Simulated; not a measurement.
# From HSE06 to G0W0: Si2MoN4 (MoSi2N4-type monolayer), part 2 of 2

Wanted: the gap of Si2MoN4 (MoSi2N4-type monolayer) with a many-body correction, and the time that it takes.

HSE06, then G0W0 on it, plane waves, PAW. Known limits of the many-body steps: finite bands, screening cutoff and k mesh; no spin-orbit coupling in G0W0.

So far. Step 2 (The starting point: HSE06): Over mesh and listed points the gap is 2.286 eV, from k = Γ to k = (0.333, 0.333, 0.000). The least direct gap found is 2.583 eV, at k = (0.333, 0.333, 0.000).

In doubt: masses and optical values from hybrid runs of this build are listed as unsure (step 3), which bears on the screening that GW takes from such a start.

### 3. The quasiparticle correction

G0W0 replaces the xc potential by a self-energy built once from the orbitals of the start. Levels are corrected in the window of bands that the input names, at points of the mesh.

This step: G0W0 on HSE06, plane waves, PAW.

Contents of input.yaml:

```yaml
crystal:
  lattice:
    - [2.8898995582, 0.0, 0.0]
    - [-1.4449497791, 2.5027264318, 0.0]
    - [0.0, 0.0, 37.1]
  atoms:
    - { symbol: Mo, position: [0.0, 0.0, 0.5] }
    - { symbol: "N", position: [0.3333333333, 0.6666666667, 0.5332982287] }
    - { symbol: "N", position: [0.3333333333, 0.6666666667, 0.4667017713] }
    - { symbol: Si, position: [0.3333333333, 0.6666666667, 0.5802011075] }
    - { symbol: Si, position: [0.3333333333, 0.6666666667, 0.4197988925] }
    - { symbol: "N", position: [0.6666666667, 0.3333333333, 0.5939103712] }
    - { symbol: "N", position: [0.6666666667, 0.3333333333, 0.4060896288] }
  periodic: [true, true, false]
kpoints:
  mp_grid: { grid: [9, 9, 1] }
hamiltonian:
  xc: hse06
scf:
  occupations: { method: fixed }
gw:
  n_empty_bands: 326
  ecut_chi: 66.0
  qp_bands: [v2, c2]
  qp_kpoints: band_edges
  screening: { model: contour_deformation }
```

Command:

```
$ dft run input.yaml --threads 3 --pin off --max-ram 92160MiB --backend cuda --events-out ev --progress --plain --runs-dir out --devices 1 --max-vram 13GiB
```

Numbers of over 12 decimals in the logs are rounded to 6 here.

What it wrote:

```text
GPUs: using 1 of 1 available (devices: 1).
[...]
GPU FFT provider: cuFFT
GPU libraries: cuBLAS 13.8.2, cuFFT 12.4.0, cuSOLVER 12.3.4
Crystal: 7 atoms, lattice volume = 268.330 Å³
Basis set: ecut = 420 eV, 5259 PW (Γ)
Bands: 28, of which v1, the nominal top of the filled ones, is band 21 counted from 1 (20 counted from 0)
Symmetry: 12 space group operations
[...]
k-points: 12 of 81 (time reversal used)
[...]
GPU buffer pool allocated for 100000 grid points (all kernels)
[...]
SCF iter   1: F=—  HF=-7770.052558 eV  |F-HF|=—  |Δ(HF+E_count)|=         —  Δρ=3.26e-3  dr2=3.92e-2  ethr=1.77e-3  ⟨swp⟩=12.4  Hψ=1877  notcnv=0
[...]
SCF iter   5: F=-7770.057862 eV  HF=-7770.057821 eV  |F-HF|=4.11e-5  |Δ(HF+E_count)|=   1.92e-4  Δρ=1.73e-4  dr2=3.96e-5  ethr=9.75e-8  ⟨swp⟩=5.8  Hψ=1996  notcnv=0  defer=3
SCF 1 stopped early in 5 iterations: F = -7770.057862 eV  dr2 = 3.96e-5
[...]
GPU FFT provider: cuFFT
GPU libraries: cuBLAS 13.8.2, cuFFT 12.4.0, cuSOLVER 12.3.4
[...]
GPU buffer pool allocated for 100000 grid points (all kernels)
[...]
Frozen-core exchange: fock
SCF iter   1: F=—  HF=-7772.919301 eV  |F-HF|=—  |Δ(HF+E_count)|=         —  Δρ=6.06e-3  dr2=1.49e-1  ethr=9.44e-7  ⟨swp⟩=13.1  Hψ=2146  notcnv=0
[...]
SCF iter   7: F=-7772.896536 eV  HF=-7772.896539 eV  |F-HF|=3.57e-6  |Δ(HF+E_count)|=   1.35e-5  Δρ=5.99e-5  dr2=8.20e-6  ethr=1.34e-7  ⟨swp⟩=3.0  Hψ=784  notcnv=0
SCF 2 stopped early in 7 iterations: F = -7772.896536 eV  dr2 = 8.20e-6
hybrid outer 1: dexx = +1.759e-2 eV, tail = 4.36e-5 eV
GPU FFT provider: cuFFT
GPU libraries: cuBLAS 13.8.2, cuFFT 12.4.0, cuSOLVER 12.3.4
GPU buffer pool allocated for 100000 grid points (all kernels)
[...]
Frozen-core exchange: fock
SCF iter   1: F=—  HF=-7772.896467 eV  |F-HF|=—  |Δ(HF+E_count)|=         —  Δρ=4.21e-5  dr2=3.48e-6  ethr=5.19e-7  ⟨swp⟩=4.0  Hψ=815  notcnv=0
[...]
SCF iter   3: F=-7772.896467 eV  HF=-7772.896467 eV  |F-HF|=4.46e-8  |Δ(HF+E_count)|=   5.32e-7  Δρ=9.54e-6  dr2=9.56e-8  ethr=5.90e-10  ⟨swp⟩=5.9  Hψ=1047  notcnv=0  defer=8
SCF 3 converged in 3 iterations: F = -7772.896467 eV  dr2 = 9.56e-8
[...]
NSCF: frozen V_eff on 12 k-points
Exchange-term sweep: 0 of 12 (spin, k) points
Exchange-term sweep: 1 of 12 (spin, k) points
Exchange-term sweep: 2 of 12 (spin, k) points
Exchange-term sweep: 3 of 12 (spin, k) points
Exchange-term sweep: 4 of 12 (spin, k) points
Exchange-term sweep: 5 of 12 (spin, k) points
Exchange-term sweep: 6 of 12 (spin, k) points
Exchange-term sweep: 7 of 12 (spin, k) points
Exchange-term sweep: 8 of 12 (spin, k) points
Exchange-term sweep: 9 of 12 (spin, k) points
Exchange-term sweep: 10 of 12 (spin, k) points
Exchange-term sweep: 11 of 12 (spin, k) points
Exchange-term sweep: 12 of 12 (spin, k) points
G₀W₀ screening: q 1/12
[... further progress lines ...]
[...]
Free energy (F): -7772.896467 eV
Frozen-core exchange: fock
[...]
Internal energy: -7772.896467 eV  (E = F + TS)
E sigma→0 (E₀):  -7772.896467 eV
Fermi energy:    -5.900450 eV
[...]
--- Band table (eV; the first three rows and the last of 12) ---
  k-point 0: bands = [... 17 lower, -8.8149, -8.8149, -8.6414, -5.9005, -2.1666, -2.1666, -1.7210, -1.7210]
  k-point 1: bands = [... 17 lower, -9.1359, -9.0732, -8.4234, -6.2022, -2.3496, -2.2211, -1.8002, -1.3621]
  k-point 2: bands = [... 17 lower, -9.6081, -9.5288, -8.5697, -6.9934, -2.2960, -2.2897, -1.4953, -0.5958]
  k-point 11: bands = [... 17 lower, -9.3533, -9.0114, -8.5724, -6.1970, -3.6141, -0.7213, 0.3074, 0.4443]
  the weakly bound empty levels are not read free of the cell's end (exact_exchange)
  guard bands above this table: 3 of the run's 28 bands. The solve was not asked for them (output.publish_guard_bands: true or output.eigenvalues: true publishes all)
--- G₀W₀: contour deformation, 6 samples at zero and on the imaginary axis and 3 off it, 81 q-points, 326 empty bands' worth ---
  eigenvalues of the whole cell's RPA ε∞ on this k-mesh (on a slab, of 1 + 4πα/V) = 1.1968, 2.6776, 2.6776; static W/v taken at q = 0 is 0.548084
  bands read: the sum over 347 bands ends inside a degenerate multiplet in 1 slot, whose members it reads at an even weight; the widest, k=0: bands 347 to 348 (counted from 1) at 1/2 each
  gw.qp_kpoints: band_edges: 8 of 12 stored k-points solved, in 1 pass; an edge of the gap read off the rows below is read off those points alone
    valence top: of the k-points left out ik 8 came nearest to being solved in a further pass, in band 21 (counted from 1, as in the quasiparticle table): it holds the edge there only if its correction is more favourable than any solved in that band by at least 0.964 eV; those differ by 0.104 eV
    conduction bottom: of the k-points left out ik 9 came nearest to being solved in a further pass, in band 22 (counted from 1, as in the quasiparticle table): it holds the edge there only if its correction is more favourable than any solved in that band by at least 0.921 eV; those differ by 0.262 eV
    ik  band        ε_KS         Σx   Σc(E_QP)       V_xc       Z   E_QP_lin       E_QP  E_QP is
     0    20     -8.6414   -21.4054     3.2961   -18.3287  0.7877    -8.4227    -8.4220  root
     0    21     -5.9005   -21.1901     1.2963   -20.2780  0.7855    -5.5177    -5.5162  root
     0    22     -2.1666   -14.9965    -3.7093   -19.5727  0.7776    -1.2875    -1.2998  root
     0    23     -2.1666   -14.9965    -3.7093   -19.5727  0.7776    -1.2875    -1.2998  root
     1    20     -8.4234   -21.8040     3.2422   -18.9032  0.7860    -8.0836    -8.0821  root
     1    21     -6.2022   -21.1826     1.4305   -20.1403  0.7831    -5.8156    -5.8140  root
     1    22     -2.3496   -14.3169    -3.6652   -18.8112  0.7860    -1.5100    -1.5205  root
     1    23     -2.2211   -15.1034    -3.7381   -19.7042  0.7780    -1.3463    -1.3584  root
     2    20     -8.5697   -21.5739     3.2704   -18.5785  0.7852    -8.2957    -8.2947  root
     2    21     -6.9934   -20.7278     1.5616   -19.5322  0.7775    -6.6291    -6.6275  root
     2    22     -2.2960   -15.4096    -3.8768   -20.1343  0.7780    -1.4366    -1.4482  root
     2    23     -2.2897   -14.6344    -3.6963   -19.1601  0.7846    -1.4493    -1.4603  root
     3    20     -8.4947   -21.4364     3.2572   -18.3609  0.7868    -8.3133    -8.3129  root
     3    21     -7.3169   -20.3300     1.6105   -19.0371  0.7786    -7.0007    -6.9994  root
     3    22     -2.1810   -16.0392    -4.1866   -21.0527  0.7746    -1.3425    -1.3540  root
     3    23     -2.1375   -14.5504    -3.8818   -19.2515  0.7826    -1.3070    -1.3183  root
     4    20     -8.2887   -21.8501     3.0692   -19.2856  0.7767    -7.7874    -7.7840  root
     4    21     -7.0982   -20.1410     1.5444   -18.8807  0.7852    -6.8150    -6.8141  root
     4    22     -2.3902    -8.4563    -3.9703   -13.0972  0.8224    -1.7140    -1.7196  root
     4    23     -2.0270   -11.8630    -4.0261   -16.6594  0.7966    -1.2472    -1.2567  root
     5    20     -8.4208   -21.9304     3.2431   -19.0640  0.7845    -8.0460    -8.0441  root
     5    21     -6.7687   -20.9531     1.5528   -19.7797  0.7789    -6.3909    -6.3892  root
     5    22     -2.4018   -14.6885    -3.6948   -19.2118  0.7848    -1.5628    -1.5733  root
     5    23     -2.1973   -15.2161    -3.8094   -19.8756  0.7783    -1.3352    -1.3472  root
    10    20     -8.6560   -21.4977     3.3157   -18.3105  0.7850    -8.5277    -8.5274  root
    10    21     -6.6498   -20.7072     1.2054   -19.8781  0.7845    -6.2749    -6.2734  root
    10    22     -2.9914   -17.1511    -3.3487   -21.4096  0.7782    -2.0696    -2.0817  root
    10    23     -0.9341   -16.0463    -4.7702   -21.5628  0.7578    -0.1749    -0.1877  root
    11    20     -8.5724   -21.1018     3.0418   -18.1044  0.7880    -8.5281    -8.5281  root
    11    21     -6.1970   -20.5701     0.8410   -20.1081  0.7882    -5.8192    -5.8179  root
    11    22     -3.6141   -17.2882    -2.9286   -21.1492  0.7832    -2.6712    -2.6818  root
    11    23     -0.7213   -15.8316    -4.8305   -21.3854  0.7567     0.0155     0.0019  root
```

It took 1.9 min on 1 × NVIDIA H100 80GB HBM3 (shared by 6 runs) with 3 threads of AMD EPYC 7R13 (Zen 3), shared host; peak memory 2.5 GiB; 2.7 min of CPU time.

This step gave:

| Property | Result |
| --- | --- |
| bands summed | 347 |
| plane waves in the screening matrix | 283 |
| q-points in the mesh | 81 |
| G0W0 gap over the corrected points | 2.834 eV |
| k of the valence top | 0, 0, 0 |
| k of the conduction bottom | 0.3333, 0.3333, 0 |
| starting gap on the mesh | 2.286 eV |
| Z at the valence top | 0.7855 |
| Z at the conduction bottom | 0.7832 |
| least direct G0W0 gap over the corrected points | 3.136 eV |

Over 8 of 12 irreducible mesh points the G0W0 gap is 2.834 eV, from k = Γ to k = (0.333, 0.333, 0.000). The HSE06 gap of this run on the mesh is 2.286 eV. The two states that bound the G0W0 gap lie that far apart at the start, so the correction of the gap is 2.834 − 2.286 = +0.548 eV.

Labels follow the order of the start: v1 is the top filled band, c1 the lowest empty one; levels that stay degenerate share a row, the window can cut a multiplet, doubted levels are not marked in this list, bands outside the window were not corrected, and the list may be a part of the corrected levels. The levels before and after the correction (eV, zero at the valence-band top of each column):

|  | conduction bottom | valence top |
| --- | --- | --- |
| HSE06 | 2.29 | 0.00 |
| G0W0 | 2.83 | 0.00 |

```
                    level  occupation  energy (eV)
HSE06                Γ v2           2       -2.741
HSE06                Γ v1           2        0.000
HSE06             Γ c1-c2           0        3.734
HSE06  (0.333 0.333 0) v2           2       -2.672
HSE06  (0.333 0.333 0) v1           2       -0.297
HSE06  (0.333 0.333 0) c1           0        2.286
HSE06  (0.333 0.333 0) c2           0        5.179
 G0W0                Γ v2           2       -2.906
 G0W0                Γ v1           2        0.000
 G0W0             Γ c1-c2           0        4.216
 G0W0  (0.333 0.333 0) v2           2       -3.012
 G0W0  (0.333 0.333 0) v1           2       -0.302
 G0W0  (0.333 0.333 0) c1           0        2.834
 G0W0  (0.333 0.333 0) c2           0        5.518
```

The parts of the quasiparticle energy for the two states that bound the G0W0 gap, in eV on the run's own scale (QP = start + Σx + Σc − Vxc, with Σc at the quasiparticle energy):

| edge | k | band | start | Σx | Σc | Vxc | Z | QP |
| --- | --- | --- | --- | --- | --- | --- | --- | --- |
| valence top | Γ | 21 | −5.901 | −21.190 | 1.296 | −20.278 | 0.785 | −5.516 |
| conduction bottom | (0.333, 0.333, 0.000) | 22 | −3.614 | −17.288 | −2.929 | −21.149 | 0.783 | −2.682 |

For a hybrid start, Vxc holds its share of exact exchange.

### 4. Side by side

Each gap is the least one over the points named; times are wall times on shared hosts, not benchmarks. A G0W0 time includes the run's own self-consistent start. Runs with listed points see these and the mesh alone, so an edge that moves elsewhere is missed.

```
     level   mesh       files, cutoff  bands summed, screening                           points  gap (eV)  valence top      conduction bottom  least direct gap (eV)     time
     HSE06  9×9×1  soft_2 PAW, 420 eV                        -           mesh and listed points     2.286            Γ  (0.333, 0.333, 0.000)                  2.583     35 s
G0W0@HSE06  9×9×1  soft_2 PAW, 420 eV               347, 66 eV  8 of 12 irreducible mesh points     2.834            Γ  (0.333, 0.333, 0.000)                  3.136  1.9 min
```

### 5. Summary of results

```json
{"HSE06 gap over mesh and listed points": "2.286 eV, from k = Γ to k = (0.333, 0.333, 0.000)", "G0W0@HSE06 gap over 8 of 12 irreducible mesh points": "2.834 eV, from k = Γ to k = (0.333, 0.333, 0.000)", "GW settings": "9×9×1 mesh, 326 empty bands, screening to 66 eV", "known limits": "finite bands, screening cutoff and k mesh; no spin-orbit coupling in G0W0"}
```

What this shows: Over 8 of 12 irreducible mesh points the G0W0 gap is 2.834 eV, from k = Γ to k = (0.333, 0.333, 0.000). The HSE06 gap of this run on the mesh is 2.286 eV. The two states that bound the G0W0 gap lie that far apart at the start, so the correction of the gap is 2.834 − 2.286 = +0.548 eV. The valence state moves by −5.516 − (−5.901) = +0.385 eV and the conduction state by −2.682 − (−3.614) = +0.932 eV, on the run's own scale; how far single levels stand from their limit in bands is not shown. Both edges that HSE06 shows over mesh and listed points lie at k points where levels were corrected. Levels at other points were not corrected, so a lower G0W0 gap elsewhere in the zone is not ruled out. No second run with other bands and screening cutoff is shown, so the distance to the basis limit is not known. On another start, G0W0@PBEsol runs of this series (9×9×1 mesh, soft_2 PAW; not shown as steps) give 2.698 eV with 136 bands and 33 eV, 2.634 eV with 347 bands and 66 eV, 2.654 eV with 723 bands and 110 eV and 2.673 eV with 1312 bands and 165 eV. G0W0 on other starts in this series, not shown as steps and not all at these settings: 2.634 eV on PBEsol (9×9×1, soft_2 PAW, 347 bands, 66 eV). Two runs of this series at another level, not shown as steps, test spin-orbit coupling. PBEsol+SOC against PBEsol: 1.726 − 1.728 = −0.002 eV, with the same mesh, set of files (read in its fully relativistic form for the spin-orbit run) and cutoff, and both edges at the same k points. What spin-orbit coupling does to the G0W0 levels was not computed, so no sum with the G0W0 gap is formed. The G0W0 runs are scalar-relativistic. No pair of G0W0 runs that differ in the mesh alone is shown (9×9×1 is a supercell whose nearest images lie 26 Å apart), so the error from the mesh is not known here. G0W0 is shown with one set of atomic data (soft_2 PAW), so the error from the files is not known here.

[Paths, hosts, dates, memory and timing lines, banners, echoed tables and standing remarks are left out of the program output.]

[Logs are printed without paths, hosts, clocks, repeated set-up lines and the standing remarks that a program may print on its own settings, such as how far it seeks lower states.]

[Runs of the session that timed out or met a known fault of the program may be left out.]

[Cells called generated may have been cut or substituted from an entry of the Crystallography Open Database or the Materials Project.]

[Hosts, paths, dates, database ids (printed as entryN), source tags and the programs' standing remarks are cut or masked in the printed files.]
